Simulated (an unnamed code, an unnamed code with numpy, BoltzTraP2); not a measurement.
# Strain and the band edges of LiTlF2 (invented, CuAu-ordered zincblende type), part 2 of 2

Aim: how do the band edges of LiTlF2 (invented, CuAu-ordered zincblende type) move and split under small strains? The cell was relaxed beforehand at this level; its volume lies 13.7 % under that of the starting entry.

unnamed code; DFT PBEsol, scalar-relativistic, plane waves, PAW.

So far. Step 5 (Strained cell: uniform, -0.5 %): The pressure is 0.62 GPa.

## Step 9: Strained cell: along z, -0.5 %

The opposite sign, so that central differences cancel the even orders.

The cell differs from the one that the last finished run ended in (c 5.680 → 5.624 Å).

Contents of input.yaml:

```yaml
crystal:
  lattice:
    - [3.4089695521, 0.0, 0.0]
    - [0.0, 3.4089695521, 0.0]
    - [0.0, 0.0, 5.6239505632]
  atoms:
    - { symbol: Li, position: [0.0, 0.0, 0.0] }
    - { symbol: Tl, position: [0.5, 0.5, 0.5] }
    - { symbol: F, position: [0.0, 0.5, 0.1633309012] }
    - { symbol: F, position: [0.5, 0.0, 0.8366690988] }
kpoints:
  mp_grid: { grid: [6, 6, 4] }
hamiltonian:
  xc: pbesol
scf:
  occupations: { method: gaussian, width: 0.01 }
  n_extra_bands: 7
output:
  forces: true
  stress: true
  eigenvalues: true
  eigenstates: { kpoints: [[0.0, 0.5, 0.0], [0.5, 0.0, 0.0], [0.5, 0.5, 0.5]] }
  write_potential: true
  volumetric_format: npy
relax:
  adjacent_minimum: "off"
  f_tol: 0.002
  max_steps: 30
```

Launch:

```sh
> dft run input.yaml --threads 2 --pin off --max-ram 5120MiB --backend cpu --events-out ev --progress --plain --runs-dir out
```

Numbers of over 12 decimals in the logs are rounded to 6 here.

Log:

```text
[...]
Crystal: 4 atoms, lattice volume = 65.356 Å³
Basis set: ecut = 420 eV, 1287 PW (Γ), exchange–correlation on 48×48×80 points (8 copies of the dense FFT grid, shifted against one another)
Bands: 22, of which v1, the nominal top of the filled ones, is band 15 counted from 1 (14 counted from 0)
Symmetry: 8 space group operations
[...]
k-point 29: bands = [... 11 lower, 0.7772, 0.7772, 0.8862, 4.3107, 7.3807, 7.3807, 11.4442, 12.6220, ... 3 higher]
--- Relaxed structure (3 steps of the walk, 3 accepted, 0 SCFs on fresh bases) ---
  F+E_penalty+E_count = -13102.63383252 eV   max|allowed force component| = 7.134e-5 eV/Å
  atoms:
    - { symbol: Li, position: [0, 0, 0] }
    - { symbol: Tl, position: [0.500000, 0.500000, 0.5] }
    - { symbol: F, position: [0, 0.500000, 0.162498] }
    - { symbol: F, position: [0.500000, 0, 0.837502] }
[key lines of the parts left out:]
SCF converged after 5 iterations
Free energy (F): -13102.633833 eV
Fermi energy:    4.950823 eV
P = ⅓ Tr σ = 0.2552 GPa (2.552 kbar)
```

The job ended after 7.4 s (2 threads of Intel Xeon Platinum 8375C at 2.90GHz (Ice Lake), shared host; peak memory 0.44 GiB).

From the run's Fermi level; bands 1 to 15 are filled. Levels at the listed points:

```
 k1   k2   k3  band 13 (eV)  band 14 (eV)  band 15 (eV)  band 16 (eV)  band 17 (eV)  band 18 (eV)
  0  0.5    0        -3.849        -3.342        -1.619        0.6401         5.668         8.139
0.5    0    0        -3.849        -3.342        -1.619        0.6401         5.668         8.139
0.5  0.5  0.5        -4.174        -4.065       -0.6401          2.43          2.43         6.493
```

## Step 10: Deformation potentials

Levels of different cells share no zero. Differences between bands need none; single edges are taken against the potential at the nuclei and a deep semicore band.

This step: DFT PBEsol, scalar-relativistic, plane waves, PAW (unnamed code with numpy post-processing).

Numbers from this step:

```yaml
modulus_for_uniform_scaling_voigt: 36.8 GPa
conduction_volume_potential: 4.409 eV, from the deepest semicore band
valence_volume_potential: -0.655 eV, from the deepest semicore band
longitudinal_constants: 52.4, 52.4, 57.1 GPa, along x, y and z of the run's Cartesian frame, ions relaxed
effective_acoustic_potentials: 4.59, 0.85 eV, electrons and holes, as the scattering model takes them: the volume part, with a shear part where a uniaxial potential or b and d were obtained; below cubic symmetry the r.m.s. over the strain directions that were run, each counted once
bulk_modulus: 34.2 GPa
volume_deformation_potential_of_the_gap: 5.063 eV, dE_gap/dlnV
pressure_coefficient_of_the_gap: -199.4 meV/GPa
```

Central differences at +-0.005; hydro per unit volume strain; mean over a degenerate set; potential at the nuclei: smooth potential under a Gaussian of 0.2 Å, mean over atoms; neither reference gives absolute potentials. Deformation, by row:

```
strain        band  point  kx (Å⁻¹)  ky (Å⁻¹)  kz (Å⁻¹)  dE/d(strain), from the electrostatic potential at the nuclei (eV)  the same from the deepest semicore band (eV)  lowest branch less the mean (eV)  highest branch less the mean (eV)
 hydro  conduction      X         0    -0.922         0                                                              1.408                                         4.409                                 -                                  -
 hydro     valence      A    -0.922    -0.922    -0.556                                                             -3.655                                        -0.655                                 -                                  -
    xx  conduction      X         0    -0.922         0                                                              2.172                                         5.563                                 -                                  -
    xx  conduction      X    -0.922         0         0                                                              3.878                                         7.269                                 -                                  -
    xx     valence      A    -0.922    -0.922    -0.556                                                             -3.778                                        -0.387                                 -                                  -
    zz  conduction      X         0    -0.922         0                                                             -1.806                                         0.419                                 -                                  -
    zz     valence      A    -0.922    -0.922    -0.556                                                             -3.366                                        -1.142                                 -                                  -
```

One per cent more volume, by uniform scaling, moves the gap of 1.29 eV by +51 meV.

## Step 11: Results

```json
{
 "modulus for uniform scaling (Voigt)": "36.8 GPa",
 "conduction volume potential": "4.409 eV, from the deepest semicore band",
 "valence volume potential": "-0.655 eV, from the deepest semicore band",
 "longitudinal constants": "52.4, 52.4, 57.1 GPa, along x, y and z of the run's Cartesian frame, ions relaxed",
 "effective acoustic potentials": "4.59, 0.85 eV, electrons and holes, as the scattering model takes them: the volume part, with a shear part where a uniaxial potential or b and d were obtained; below cubic symmetry the r.m.s. over the strain directions that were run, each counted once",
 "bulk modulus": "34.2 GPa",
 "volume deformation potential of the gap": "5.063 eV, dE_gap/dlnV",
 "pressure coefficient of the gap": "-199.4 meV/GPa"
}
```

What this shows: The gap changes by 5.06 eV per unit of uniform volume strain, and by -199 meV per GPa of hydrostatic pressure. Uniform shrinking of the cell narrows the gap. Pressure strains the axes unevenly, so the pressure coefficient follows from the strain along each axis and is not the volume potential over the bulk modulus. Differences between bands need no reference. Shifts of a single edge depend on the reference, and neither one used here is absolute. Spin–orbit coupling is left out, which can shift and split bands of the heavier elements. The structure was built on a prototype and is not known to exist; its stability against other structures was not tested. Heavy hole masses rest on level differences of a few meV, which the changing plane-wave count disturbs at this cutoff; they can be off by a quarter. Below cubic symmetry pressure strains the axes unequally, so the pressure coefficient is built from the potentials along the axes and differs from −a/B.

[Launcher and loader lines and one remark on files are left out of these logs.]

[Logs are printed without paths, hosts, clocks, repeated set-up lines and the standing remarks that a program may print on its own settings, such as how far it seeks lower states.]

[Hosts, paths, dates, database ids (printed as entryN), source tags and the programs' standing remarks are cut or masked in the printed files.]
